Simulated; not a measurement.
# Simulated STM of Mo(110)-(2x2)-Co surface alloy, part 2 of 2

Wanted: filled- and empty-state images of Mo(110)-(2x2)-Co surface alloy.

Plane-wave DFT, PBEsol, built-in PAW (the session's first sound run).

So far, work function, upper face (eV): step 2 (relaxing the slab) 4.51.

## (3) Band densities for the images (continued)

Band density in the ca plane at fractional y = 0.750, with atoms of Mo and Co within 0.2 Å of it.

Values in Å⁻³, 8 rows by 16 columns, each cell a mean:
```
0.0 0.0 0.1 0.0 0.0 0.0 0.0 0.0 0.0 0.1 0.0 0.0 0.0 0.0 0.0 0.0
0.0 0.0 0.0 0.0 0.1 0.1 0.0 0.0 0.7 1.6 0.0 0.0 0.0 0.0 0.0 0.0
0.0 0.0 0.0 0.0 0.1 0.1 0.0 0.0 0.4 0.8 0.0 0.0 0.0 0.0 0.0 0.0
0.0 0.0 0.1 0.0 0.0 0.0 0.0 0.0 0.0 0.1 0.0 0.0 0.0 0.0 0.0 0.0
0.0 0.0 0.1 0.0 0.0 0.0 0.0 0.0 0.0 0.1 0.0 0.0 0.0 0.0 0.0 0.0
0.0 0.0 0.0 0.0 0.1 0.1 0.0 0.0 0.1 0.2 0.0 0.0 0.0 0.0 0.0 0.0
0.0 0.0 0.0 0.0 0.1 0.1 0.0 0.0 0.1 0.2 0.0 0.0 0.0 0.0 0.0 0.0
0.0 0.0 0.1 0.0 0.0 0.0 0.0 0.0 0.0 0.1 0.0 0.0 0.0 0.0 0.0 0.0
```
Columns run along c (16.0 Å, from fractional 0.25 to 0.91 of the cell), rows up along a (5.5 Å). Atoms in or near the plane, at fractional coordinates: Mo at (0.45, 0.25), Mo at (0.45, 0.75), Mo at (0.63, 0.25), Co at (0.62, 0.75).

By hand: a state at energy E under a flat barrier decays with κ = 0.512 √(barrier in eV) Å⁻¹. For the window at +0.3 V the mean barrier is 4.51 − (+0.15) = 4.36 eV, so κ = 1.07 Å⁻¹ for states at the zone centre; the fit gives 1.09 Å⁻¹. It is larger, as for states with momentum along the surface, which decay faster.

Over the biases and setpoints the corrugation runs from 0.093 to 0.66 Å.

## (4) Another functional: hamiltonian.xc = "lda"

This step: plane-wave DFT, LDA, built-in PAW; Tersoff-Hamann images, but for the change named below.

The geometry is kept and the functional is LDA; other changes against the main runs: but for the change named below files.

input.yaml reads:

```yaml
crystal:
  lattice:
    - [5.4559600438, 0.0, 0.0]
    - [1.8186533479, 5.1439284598, 0.0]
    - [0.0, 0.0, 23.9821590822]
  atoms:
    - { symbol: Mo, position: [0.0, 0.0, 0.35443014] }
    - { symbol: Mo, position: [0.0, 0.5, 0.35443014] }
    - { symbol: Mo, position: [0.5, 0.0, 0.35443014] }
    - { symbol: Mo, position: [0.5, 0.5, 0.35443014] }
    - { symbol: Mo, position: [0.25, 0.25, 0.447306947] }
    - { symbol: Mo, position: [0.25, 0.75, 0.447306947] }
    - { symbol: Mo, position: [0.75, 0.25, 0.447306947] }
    - { symbol: Mo, position: [0.75, 0.75, 0.447306947] }
    - { symbol: Mo, position: [-0.0042440961, -0.0042440961, 0.5402876019] }
    - { symbol: Mo, position: [0.0046511365, 0.4953488635, 0.5388573063] }
    - { symbol: Mo, position: [0.4953488635, 0.0046511365, 0.5388573063] }
    - { symbol: Mo, position: [0.5042440961, 0.5042440961, 0.5402876019] }
    - { symbol: Mo, position: [0.25, 0.25, 0.6250740409] }
    - { symbol: Mo, position: [0.25, 0.75, 0.6257991891] }
    - { symbol: Mo, position: [0.75, 0.25, 0.6257991891] }
    - { symbol: Co, position: [0.75, 0.75, 0.6180232451], spin: 2.0 }
magnetization:
  spin_polarized: true
kpoints:
  mp_grid: { grid: [12, 12, 1] }
hamiltonian:
  xc: lda
scf:
  occupations: { method: fermi_dirac, width: 0.05 }
  convergence: { dr2_threshold: 1.0e-09 }
  n_extra_bands: 31
efield:
  axis: 3
  dipole_correction: true
  ramp_position: 0.97
  ramp_width: 0.06
output:
  band_densities: [{ e_range: [-1.0, 0] }, { e_range: [0, 1.0] }]
  write_potential: true
  write_density: true
  volumetric_format: npy
```

The run is started by

```console
dft run input.yaml --threads 4 --pin off --max-ram 12288MiB --backend cpu --events-out ev --progress --plain --runs-dir out
```

Run time: 12 min. Hardware: 4 threads of Arm Neoverse V1, shared host; peak memory 8.1 GiB.

Numbers from this step:

```
energy at zero smearing        : -77693.4545 eV
total moment                   : 0.8956 μB
work function, upper face      : 4.713 eV
work function, lower face      : 5.002 eV
dipole along the normal        : 0.04476 e·Å
decay constant at -1 V         : 1.194 Å⁻¹
decay constant at +1 V         : 1.077 Å⁻¹
step between the vacuum levels : -0.2886 eV
```

Tip height over the top atom over a1 and a2. Constant current at the density 6.330e-04 e/Å^3, sample bias -1 V.

Ten even steps from '0' (2.89 Å) to '9' (3.12 Å):
```
23445555554443322111
11223444444433332211
11111222333333333221
11000011222333443322
21100000112233444332
22211000011223344333
33322211111122333333
44444432211112233334
45555554432111223344
55667776543211122344
56778888764311112345
67788999875421012345
67889999986421001245
78899999987531001245
78999999987542000245
78999999887542100135
68999998876542100124
57899988776543210124
46788887765543211113
34567776655443221112
```
Columns: a1 from 0 to 0.95; rows upwards: a2 from 0 to 0.95.

Tip height over the top atom over a1 and a2. Constant current at the density 6.240e-04 e/Å^3, sample bias -1 V, tip polarisation 0.4 along the up spin.

Ten even steps from '0' (2.89 Å) to '9' (3.13 Å):
```
23445555554443322111
11233444444444333211
11111222333344443321
11000001122334444332
21100000112234444432
22110000011233444433
33322211111123344443
44444433211112333444
45555554432111223344
55667776543211122344
56778888764311112345
67788999875421011345
67889999986431001245
78899999987531000245
78999999987542000245
78999999887542000135
68999998876542100134
57899988776543110124
46788887765543211113
34567776655443221112
```
Columns: a1 from 0 to 0.95; rows upwards: a2 from 0 to 0.95.

Tip height over the top atom over a1 and a2. Constant current at the density 1.340e-03 e/Å^3, sample bias +1 V.

Ten even steps from '_' (2.54 Å) to '@' (3.12 Å):
```
##%%@@@@@@@@@@%%##**++==--------==++++**
##%%@@@@@@@@@@%%##**++--::::..::::--==++
**##%%@@@@@@@@%%##**==--::..____..::--++
++##%%@@@@@@@@@@%%**++--..________..::==
++##%%@@@@@@@@@@%%##++--::__________::--
++**%%@@@@@@@@@@%%##++==::..________..--
==**##%%@@@@@@@@%%##**++--::..____..::--
++**##%%@@@@@@@@@@%%##++==--::::..::::--
++**##%%@@@@@@@@@@%%##**++++==--------==
++**##%%@@@@@@@@@@@@%%####**++++++==++++
**##%%%%@@@@@@@@@@@@@@%%%%######********
##%%%%%%@@@@@@@@@@@@@@@@@@%%%%%%%%######
%%%%%%@@@@@@@@@@@@@@@@@@@@@@@@@@@@%%%%%%
@@@@@@@@@@@@@@@@@@@@@@@@@@@@@@@@@@@@@@@@
@@@@@@@@@@@@@@@@@@@@@@@@@@@@@@@@@@@@@@@@
@@@@@@@@@@@@@@@@@@@@@@@@@@@@@@@@@@@@@@@@
@@@@@@@@@@@@@@@@%%%%%%%%%%%%@@@@@@@@@@@@
@@@@@@@@@@@@@@%%%%%%########%%%%%%%%@@@@
@@@@@@@@@@@@@@%%%%##**********######%%%%
%%@@@@@@@@@@@@%%##**++++++==++++++**####
```
Columns: a1 from 0 to 0.95; rows upwards: a2 from 0 to 0.95.

Tip height over the top atom over a1 and a2. Constant current at the density 1.345e-03 e/Å^3, sample bias +1 V, tip polarisation 0.4 along the up spin.

Values in Å, 12 rows by 16 columns, each cell a mean:
```
2.99 3.05 3.09 3.11 3.10 3.07 3.01 2.93 2.83 2.75 2.70 2.69 2.72 2.77 2.83 2.91
2.93 3.02 3.08 3.11 3.11 3.08 3.02 2.94 2.81 2.70 2.61 2.57 2.58 2.63 2.71 2.82
2.89 2.99 3.06 3.11 3.12 3.09 3.04 2.96 2.83 2.70 2.59 2.53 2.51 2.55 2.63 2.75
2.85 2.96 3.04 3.09 3.12 3.10 3.06 2.99 2.88 2.77 2.66 2.58 2.53 2.55 2.61 2.71
2.85 2.94 3.02 3.08 3.11 3.11 3.08 3.03 2.94 2.86 2.77 2.70 2.65 2.64 2.67 2.74
2.88 2.95 3.02 3.07 3.11 3.11 3.10 3.07 3.01 2.96 2.90 2.85 2.81 2.79 2.79 2.82
2.96 2.99 3.03 3.07 3.10 3.12 3.11 3.10 3.08 3.05 3.03 3.00 2.98 2.96 2.95 2.94
3.04 3.05 3.06 3.08 3.10 3.11 3.12 3.12 3.11 3.10 3.09 3.08 3.07 3.06 3.05 3.04
3.09 3.09 3.09 3.09 3.10 3.10 3.10 3.11 3.11 3.11 3.12 3.12 3.12 3.11 3.11 3.10
3.11 3.12 3.11 3.11 3.10 3.08 3.07 3.06 3.06 3.07 3.08 3.09 3.10 3.10 3.11 3.11
3.10 3.11 3.12 3.11 3.10 3.07 3.04 3.01 2.99 2.98 2.99 3.00 3.02 3.04 3.06 3.08
3.05 3.09 3.11 3.11 3.10 3.06 3.01 2.96 2.90 2.87 2.86 2.87 2.90 2.93 2.97 3.01
```
Columns: a1 from 0 to 0.95; rows upwards: a2 from 0 to 0.95.

Site moment by atom:

| atom | site moment (μB) |
| --- | --- |
| Mo1 | 0.015 |
| Mo2 | -0.017 |
| Mo3 | -0.017 |
| Mo4 | 0.015 |
| Mo5 | 0.011 |
| Mo6 | 0.005 |
| Mo7 | 0.005 |
| Mo8 | -0.007 |
| Mo9 | 0.002 |
| Mo10 | 0.017 |
| Mo11 | 0.017 |
| Mo12 | 0.002 |
| Mo13 | -0.013 |
| Mo14 | 0.038 |
| Mo15 | 0.038 |
| Co16 | 0.775 |

The work function comes to 4.71 eV, +0.20 eV from the first level.

## (5) Another functional: hamiltonian.xc = "pbe"

This step: plane-wave DFT, PBE, built-in PAW; Tersoff-Hamann images, but for the change named below.

The geometry is kept and the functional is PBE; other changes against the main runs: but for the change named below files.

Edit input.yaml of step 4 so:

```diff
@@ -27,3 +27,3 @@
 hamiltonian:
-  xc: lda
+  xc: pbe
 scf:
```

The job ended after 12 min (4 threads; peak memory 8.1 GiB).

This step gave:

```
energy at zero smearing        : -79456.1637 eV
total moment                   : 1.314 μB
work function, upper face      : 4.399 eV
work function, lower face      : 4.707 eV
dipole along the normal        : 0.04775 e·Å
decay constant at -1 V         : 1.145 Å⁻¹
decay constant at +1 V         : 1.022 Å⁻¹
step between the vacuum levels : -0.3078 eV
```

Tip height over the top atom over a1 and a2. Constant current at the density 6.444e-04 e/Å^3, sample bias -1 V.

Ten even steps from '_' (2.89 Å) to '@' (3.13 Å):
```
::--==++++****++++++====------::::::::::
::::::----============----------::::::::
..........::::--------------------::::::
....________....::::::--------------::::
::....__________....::::--------------::
::::::....________....::::--------------
--------::::..........::::::------------
============----::::::::::::::----------
==++++++****++++==--::::::::::::------==
++++****########**++==::::....::::--====
++**####%%%%%%%%##**++--::......::--==++
**####%%%%@@@@@@%%##**==::..__..::--==++
**##%%%%@@@@@@@@@@%%##++--..____..--==++
##%%%%@@@@@@@@@@@@%%##++--..____..::==**
##%%@@@@@@@@@@@@@@%%##**==::______::==**
##%%@@@@@@@@@@@@%%%%##**==::..____..--++
##%%@@@@@@@@@@%%%%##**++==--..____..--++
**##%%@@@@@@%%%%####**++==--::..__..::==
++**##%%%%%%%%####**++++==--::......::--
==++**########****++++====--::::....::::
```
Columns: a1 from 0 to 0.95; rows upwards: a2 from 0 to 0.95.

Tip height over the top atom over a1 and a2. Constant current at the density 6.230e-04 e/Å^3, sample bias -1 V, tip polarisation 0.4 along the up spin.

Ten even steps from '0' (2.88 Å) to '9' (3.13 Å):
```
34456665554443322222
22334444444433332222
11112222333333333222
11000011122333443322
21100000112233444332
22111000011223344333
33322221111222333333
44444443322222233334
45556665443222223344
55667777654321122344
56678888765421112345
66788999876431011345
67889999987531001245
78899999987642001246
78999999987642000246
78999999887642100246
78999998876542100135
67899988766543110134
56788887665543211124
45677776655443221123
```
Columns: a1 from 0 to 0.95; rows upwards: a2 from 0 to 0.95.

Tip height over the top atom over a1 and a2. Constant current at the density 1.384e-03 e/Å^3, sample bias +1 V.

Ten even steps from '0' (2.56 Å) to '9' (3.12 Å):
```
78999998765433334456
78899998764322122345
67899998764321001234
57899998765310000124
56899999865320000023
56789999875421000013
46789999876432100123
46789999887543221223
56789999987654433334
56789999998776555445
67789999999887766666
77889999999988887777
88899999999999998888
99999999999999999999
99999999999999999999
99999999999999999999
99999999888888899999
99999998877777788889
99999998776666667788
89999998765544555677
```
Columns: a1 from 0 to 0.95; rows upwards: a2 from 0 to 0.95.

Tip height over the top atom over a1 and a2. Constant current at the density 1.394e-03 e/Å^3, sample bias +1 V, tip polarisation 0.4 along the up spin.

Ten even steps from '0' (2.50 Å) to '9' (3.12 Å):
```
78999998765433344567
78999998765322222346
67899998765321011235
67899999865320000124
57899999875421000124
56899999876421000023
56789999876532110123
56789999987643222223
56789999987765443334
67789999998776655555
77889999999887776666
78889999999998888777
88899999999999999888
99999999999999999999
99999999999999999999
99999999999999999999
99999999888888999999
99999998887777888899
99999998877666677788
89999998776555556677
```
Columns: a1 from 0 to 0.95; rows upwards: a2 from 0 to 0.95.

Site moment by atom:

| atom | site moment (μB) |
| --- | --- |
| Mo1 | 0.02 |
| Mo2 | -0.03 |
| Mo3 | -0.03 |
| Mo4 | 0.02 |
| Mo5 | 0.01 |
| Mo6 | 0.01 |
| Mo7 | 0.01 |
| Mo8 | -0.01 |
| Mo9 | 0.00 |
| Mo10 | 0.03 |
| Mo11 | 0.03 |
| Mo12 | 0.00 |
| Mo13 | -0.03 |
| Mo14 | 0.07 |
| Mo15 | 0.07 |
| Co16 | 1.16 |

The work function comes to 4.40 eV, -0.11 eV from the first level.

## (6) Varying the input

This step: plane-wave DFT, PBEsol, built-in PAW; Tersoff-Hamann images.

A run with a changed input: it repeats the earlier run that gave the images with kpoints.mp_grid.grid from [12, 12, 1] to [3, 3, 1]; its output block differs too.

Edit input.yaml of step 5 so:

```diff
@@ -25,5 +25,5 @@
 kpoints:
-  mp_grid: { grid: [12, 12, 1] }
+  mp_grid: { grid: [3, 3, 1] }
 hamiltonian:
-  xc: pbe
+  xc: pbesol
 scf:
```

Elapsed: 71 s, on 4 threads; peak memory 2.4 GiB.

| quantity | this run | earlier run | difference |
| --- | --- | --- | --- |
| work function, upper face (eV) | 4.565 | 4.510 | 0.055 |
| work function, lower face (eV) | 4.881 | 4.819 | 0.062 |
| dipole along the normal (e·Å) | 0.04896 | 0.04796 | 0.0010 |
| total moment (μB) | 1.186 | 1.235 | -0.049 |
| decay constant at -1 V (Å⁻¹) | 1.173 | 1.167 | 0.0058 |
| corrugation at -1 V, setpoint from 3 Å (Å) | 0.2544 | 0.2409 | 0.014 |
| corrugation at -1 V, setpoint from 3 Å, polarised tip (Å) | 0.2812 | 0.2539 | 0.027 |
| decay constant at +1 V (Å⁻¹) | 1.090 | 1.046 | 0.044 |
| corrugation at +1 V, setpoint from 3 Å (Å) | 0.5918 | 0.5544 | 0.037 |

What moves beyond 0.01 in its unit (for the dipole 0.5 % and 5e-5 e·Å, for corrugations under 0.1 Å a tenth of their size): work function, lower face (+0.0618 eV), work function, upper face (+0.0553 eV), decay constant at +1 V (+0.044 Å⁻¹), dipole along the normal (+0.00101 e·Å) and corrugation at +1 V, setpoint from 3 Å (+0.0373 Å), among others.

The change shows in the results, which are not taken further.

## (7) Varying the input

Another changed input: it repeats the earlier run that gave the images with basis.ecutwfc to 250 eV, scf.n_extra_bands from 31 to 16 and scf.algorithm to density_mixing; its output block differs too.

Edit input.yaml of step 6 so:

```diff
@@ -25,3 +25,3 @@
 kpoints:
-  mp_grid: { grid: [3, 3, 1] }
+  mp_grid: { grid: [12, 12, 1] }
 hamiltonian:
@@ -31,3 +31,4 @@
   convergence: { dr2_threshold: 1.0e-09 }
-  n_extra_bands: 31
+  n_extra_bands: 16
+  algorithm: density_mixing
 efield:
@@ -42 +43,3 @@
   volumetric_format: npy
+basis:
+  ecutwfc: "250 eV"
```

It took 10 min on 4 threads; peak memory 3.6 GiB; 41 min of CPU time.

| quantity | this run | earlier run | difference |
| --- | --- | --- | --- |
| work function, upper face (eV) | 4.538 | 4.510 | 0.028 |
| work function, lower face (eV) | 4.848 | 4.819 | 0.029 |
| dipole along the normal (e·Å) | 0.04808 | 0.04796 | 1.2e-4 |
| total moment (μB) | 1.116 | 1.235 | -0.12 |
| decay constant at -1 V (Å⁻¹) | 1.163 | 1.167 | -0.0041 |
| corrugation at -1 V, setpoint from 3 Å (Å) | 0.2458 | 0.2409 | 0.0049 |
| corrugation at -1 V, setpoint from 3 Å, polarised tip (Å) | 0.2602 | 0.2539 | 0.0063 |
| decay constant at +1 V (Å⁻¹) | 1.041 | 1.046 | -0.0055 |
| corrugation at +1 V, setpoint from 3 Å (Å) | 0.5520 | 0.5544 | -0.0024 |

What moves beyond 0.01 in its unit (for the dipole 0.5 % and 5e-5 e·Å, for corrugations under 0.1 Å a tenth of their size): total moment (-0.119 μB), work function, lower face (+0.029 eV) and work function, upper face (+0.028 eV).

With this change the program also warns of density in the ramp of the sawtooth; these numbers are not the system's.

## (8) What came out

```yaml
work_function: 4.51 eV
filled_states_sample_bias_minus_0p3_v_setpoint_the_mean_density_at_3_a: corrugation 0.24 Å, highest over Mo
filled_states_sample_bias_minus_0p3_v_setpoint_the_mean_density_at_5_a: corrugation 0.14 Å, highest over Mo
filled_states_sample_bias_minus_1_v_setpoint_the_mean_density_at_3_a: corrugation 0.24 Å, highest over Mo
filled_states_sample_bias_minus_1_v_setpoint_the_mean_density_at_5_a: corrugation 0.12 Å, highest over Mo
filled_states_sample_bias_minus_2_v_setpoint_the_mean_density_at_3_a: corrugation 0.16 Å, highest over Mo
filled_states_sample_bias_minus_2_v_setpoint_the_mean_density_at_5_a: corrugation 0.093 Å, highest over Mo
empty_states_sample_bias_plus_0p3_v_setpoint_the_mean_density_at_3_a: corrugation 0.45 Å, highest over Mo
empty_states_sample_bias_plus_0p3_v_setpoint_the_mean_density_at_5_a: corrugation 0.29 Å, highest over Mo
empty_states_sample_bias_plus_1_v_setpoint_the_mean_density_at_3_a: corrugation 0.55 Å, highest 1.1 Å off the nearest upper atom (Mo)
empty_states_sample_bias_plus_1_v_setpoint_the_mean_density_at_5_a: corrugation 0.28 Å, highest 1.1 Å off the nearest upper atom (Mo)
empty_states_sample_bias_plus_2_v_setpoint_the_mean_density_at_3_a: corrugation 0.66 Å, highest over Mo
empty_states_sample_bias_plus_2_v_setpoint_the_mean_density_at_5_a: corrugation 0.28 Å, highest 1.2 Å off the nearest upper atom (Mo)
```

What this shows: The bright spots lie over Mo in the filled states and over Mo or, by bias and height, over a site between the upper atoms in the empty states, with corrugations from 0.093 to 0.66 Å. Between 3 and 5 Å the density falls as exp(−2κz) with κ from 1.01 to 1.20 Å⁻¹, so the current drops by a factor of 7.5 to 11 per ångström. A spin-polarised tip changes the corrugation; over all biases run the largest change is from 0.45 to 0.53 Å. The Tersoff-Hamann model takes an s-wave tip and leaves out forces between tip and sample. The in-plane cell was held at the value typed in, not relaxed. The magnetic order is the one reached from the typed start; other orders were not compared. Spin-orbit coupling is left out, which matters for the bands of elements this heavy.

[Logs are printed without paths, hosts, clocks, repeated set-up lines and the standing remarks that a program may print on its own settings, such as how far it seeks lower states.]

[Hosts, paths, dates, database ids (printed as entryN), source tags and the programs' standing remarks are cut or masked in the printed files.]
